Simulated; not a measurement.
## 1 ML Co on Pd(001), 3 substrate layers: parallel and opposed starts: cost of one run

PBEsol; plane-wave spin-polarised DFT, collinear, PAW, self-consistent single point; PAW set soft_1. The cell holds 8 atoms.

The cell is doubled to 8 atoms to hold this order.

Input file input.yaml:

```yaml
crystal:
  lattice:
    - [2.752767, 0.0, 0.0]
    - [0.0, 5.505534, 0.0]
    - [0.0, 0.0, 19.656243]
  atoms:
    - { symbol: Pd, position: [0.0, 0.0, 0.356121] }
    - { symbol: Pd, position: [0.0, 0.5, 0.356121] }
    - { symbol: Pd, position: [0.5, 0.25, 0.455148] }
    - { symbol: Pd, position: [0.5, 0.75, 0.455148] }
    - { symbol: Pd, position: [0.0, 0.0, 0.554175] }
    - { symbol: Pd, position: [0.0, 0.5, 0.554175] }
    - { symbol: Co, position: [0.5, 0.25, 0.643879], spin: 2.0 }
    - { symbol: Co, position: [0.5, 0.75, 0.643879], spin: -2.0 }
magnetization:
  spin_polarized: true
kpoints:
  mp_grid: { grid: [14, 7, 1] }
hamiltonian:
  xc: pbesol
  pseudopotentials: { kind: paw, paw: { folder: soft_1 }, xc_functional: pbe }
scf:
  occupations: { method: fermi_dirac, width: 0.15 }
  lower_state_search: "off"
checkpoint:
  write: ground.run
  compress: false
  write_wavefunctions: false
  write_every: 100000
```

Started as:

```sh
dft run input.yaml --threads 4 --pin off --max-ram 8192MiB --backend cpu --events-out ev --progress --plain --runs-dir out
```

The cutoff in use is 420 eV. For reference, a run of the same kind (4 atoms, 36 k-points, 45 bands, 2,957 plane waves and two spins; 30 SCF cycles) took 27 s and 0.6 GiB on the same hardware.

Q: Estimate wall time and peak memory on 4 threads of Arm Neoverse V2, shared host.

A cutoff of 420 eV is a sphere of radius 10.5 Å⁻¹, so a cell of 298 Å³ holds about V·G³/6π² = 5,822 plane waves. Symmetry cuts the 14×7×1 mesh from 98 to 32 points. The run has 32 k-points, 90 bands, 5,815 plane waves and two spins. Taking the work of a cycle as k-points × spins × bands × plane waves, that is 3.5 times the reference, or 93 s at the reference's 30 cycles. The run needed 23 SCF cycles, which makes it about 71 s. One copy of the wavefunctions takes 0.5 GiB at 16 bytes a coefficient, against 0.14 GiB in the reference; grids, projectors and work arrays come on top. Measured: about 35 s, with a peak of 1.4 GiB. The run was quicker than this simple count says.

[Logs and program files are shortened in this print: banners, set-up blocks, solver, clock and traceback lines can be left out without a mark of their own.]

[Logs are printed without paths, hosts, clocks, repeated set-up lines and the standing remarks that a program may print on its own settings, such as how far it seeks lower states.]

[Hosts, paths, dates, database ids (printed as entryN), source tags and the programs' standing remarks are cut or masked in the printed files.]

[Where a cell is said to come from a database of computed structures, the database is the Materials Project.]
